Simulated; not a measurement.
# 2H-WSSe monolayer in a perpendicular field, part 2 of 2

What dipole does a perpendicular field induce in the 2H-WSSe monolayer, and does the gap follow? A positive field points along +c.

Plane-wave DFT, PBE-D4, built-in PAW.

So far, gap along the path (eV): step 3 (single point, field 0) 1.79; step 5 (field -0.1 V/Å) 1.80; step 6 (field 0.2 V/Å) 1.79; step 7 (field -0.2 V/Å) 1.80; step 8 (field 0.35 V/Å) 1.78.

### 12. Response, atoms relaxed

This step: plane-wave DFT, PBE-D4, built-in PAW; response to a field along the normal, atoms relaxed.

The same analysis on the two relaxed runs holds the ionic part too; their mesh is coarser, so small differences from the held value can come from that.

This step gave:

```
equivalent conductor thickness p/(ε₀AE) : 5.362 Å
```

Dipole of the cell against applied field:

```tsv
applied field (V/Å)	dipole of the cell (e·Å)
-0.1000	-0.0634
0.1000	-0.0102
```

Local field over the applied field, running mean. From the potentials at -0.1 and 0.1 V/Å; running mean over 2.5 Å. Table of local field over applied field by z:

z (Å), local field over applied field and a bar:
```
     4.13      0.999 ##############################
     4.58      0.998 ##############################
     5.02      0.995 ##############################
     5.46      0.987 ##############################
     5.91      0.967 #############################
     6.35      0.925 ############################
     6.79      0.844 #########################
     7.23      0.713 #####################
     7.68      0.558 ################
     8.12      0.397 ###########
     8.56      0.236 ######
     9.01      0.122 ##
     9.45      0.068 
     9.89      0.061 
    10.34      0.054 
    10.93      0.059 
    11.37      0.079 #
    11.81      0.102 ##
    12.25      0.168 ####
    12.70      0.287 #######
    13.14      0.448 ############
    13.58      0.609 ##################
    14.03      0.758 ######################
    14.47      0.874 ##########################
    14.91      0.943 ############################
    15.35      0.976 #############################
    15.80      0.991 ##############################
    16.24      0.996 ##############################
    16.68      0.999 ##############################
    17.13      1.000 ##############################
```

Electrons, planar mean, per unit field. Table of induced electron density by z:

```tsv
z (Å)	induced electron density (e/Å³ per V/Å)
4.13	3.0e-6
4.43	5.9e-6
4.87	1.6e-5
5.17	3.2e-5
5.61	8.2e-5
5.91	1.5e-4
6.20	2.8e-4
6.64	6.6e-4
6.94	0.00112
7.23	0.00182
7.68	0.00307
7.97	0.00327
8.42	5.0e-4
8.71	-0.00344
9.01	0.00109
9.45	0.00361
9.74	0.00113
10.04	0.00144
10.48	0.0011
10.78	4.0e-5
11.22	-0.00200
11.52	-0.00123
11.81	-0.00112
12.25	-0.00109
12.55	-0.00115
12.85	-0.00242
13.29	-0.00350
13.58	-0.00284
14.03	-0.00148
14.32	-8.7e-4
14.62	-4.9e-4
15.06	-2.0e-4
15.35	-1.1e-4
15.65	-5.6e-5
16.09	-2.1e-5
16.39	-1.1e-5
16.83	-3.9e-6
17.13	-1.9e-6
```

The induced dipole is that of a conductor 5.36 Å thick.

### 13. Varying the input

This step: plane-wave DFT, PBE-D4, built-in PAW.

A run with a changed input: it repeats the earlier run at 0.1 V/Å with efield.dipole_correction from true to false and efield.ramp_width from 0.06 to 0.15.

input.yaml

```yaml
crystal:
  lattice:
    - [3.2184262271, 0.0, 0.0]
    - [-1.6092131135, 2.7872388729, 0.0]
    - [0.0, 0.0, 21.2606145928]
  atoms:
    - { symbol: Se, position: [0.3333333333, 0.6666666667, 0.4233179601] }
    - { symbol: W, position: [0.0, 0.0, 0.5041313069] }
    - { symbol: S, position: [0.3333333333, 0.6666666667, 0.5766820399] }
kpoints:
  mp_grid: { grid: [18, 18, 1] }
  band_path:
    path: [[0, 0, 0], [0.5, 0, 0], [0.33333333, 0.33333333, 0], [0, 0, 0]]
    npoints: 16
hamiltonian:
  xc: pbe
  dispersion: d4
scf:
  occupations: { method: fermi_dirac, width: 0.05 }
  convergence: { dr2_threshold: 1.0e-10 }
efield:
  axis: 3
  dipole_correction: false
  ramp_position: 0.97
  ramp_width: 0.15
  amplitude: 0.1
output:
  write_potential: true
  write_density: true
  volumetric_format: npy
```

Launch:

```console
dft run input.yaml --threads 2 --pin off --max-ram 3072MiB --backend cpu --events-out ev --progress --plain --runs-dir out
```

Elapsed: 10 s, on 2 threads of Intel Xeon 6975P-C (Granite Rapids), shared host; peak memory 0.53 GiB.

```tsv
quantity	this run	earlier run	difference
dipole along the normal (e·Å)	-0.01367	-0.01023	-0.0034
gap along the path (eV)	1.792	1.791	4.6e-4
smallest direct gap along the path (eV)	1.823	1.823	-1.2e-4
```

With the dipole correction off, the periodic images add a field of their own to the typed one.

What moves beyond 0.01 in its unit (for the dipole 0.5 % and 5e-5 e·Å): dipole along the normal (-0.00344 e·Å).

These numbers are not those of the isolated slab.

### 14. Varying the input

An input spoilt on purpose, to show how the run answers: it repeats the earlier run at 0.1 V/Å with efield.axis from 3 to 2, and scf.max_iter set to 75.

Changes to input.yaml since step 13:

```diff
@@ -20,7 +20,8 @@
   convergence: { dr2_threshold: 1.0e-10 }
+  max_iter: 75
 efield:
-  axis: 3
-  dipole_correction: false
+  axis: 2
+  dipole_correction: true
   ramp_position: 0.97
-  ramp_width: 0.15
+  ramp_width: 0.06
   amplitude: 0.1
```

Run time: 0.53 s. Hardware: 2 threads; peak memory 0.41 GiB.

The input was rejected at the start.

The program's message: “Error: efield: ion 1 (W) at fractional coordinate 0.0000 along the field axis lies inside the sawtooth ramp with 2 of the planes that the density is read on at each end, [0.8867, 0.1133] — the ramp mu …”

The fault put into the input: the field along an axis without vacuum.

### 15. Results

| Item | Value |
| --- | --- |
| gap without field | 1.79 eV |
| ionisation energy, upper face | 5.76 eV |
| electron affinity, upper face | 3.97 eV |
| step between the vacuum levels | 0.742 eV |
| equivalent conductor thickness, atoms held | 5.36 Å |
| equivalent conductor thickness, atoms relaxed | 5.36 Å |

What this shows: The induced dipole equals that of a perfect conductor 5.36 Å thick, while the outer atoms lie 3.26 Å apart; an out-of-plane ε follows only once a thickness t is chosen, by 1 − 1/ε = 5.36 Å / t. The two faces differ: the vacuum level above lies 0.74 eV higher than the one below. The gap goes from 1.79 eV to 1.78 eV at 0.35 V/Å. Semilocal functionals give gaps that are too small, and excitons are not included. Spin-orbit coupling is left out, which matters for the bands of elements this heavy.

[Logs are printed without paths, hosts, clocks, repeated set-up lines and the standing remarks that a program may print on its own settings, such as how far it seeks lower states.]

[Hosts, paths, dates, database ids (printed as entryN), source tags and the programs' standing remarks are cut or masked in the printed files.]

[Maps of the electrostatic potential energy from the program leave out the sawtooth potential of an applied field or a dipole correction, so their vacuum need not be flat; planar profiles and work functions include it.]
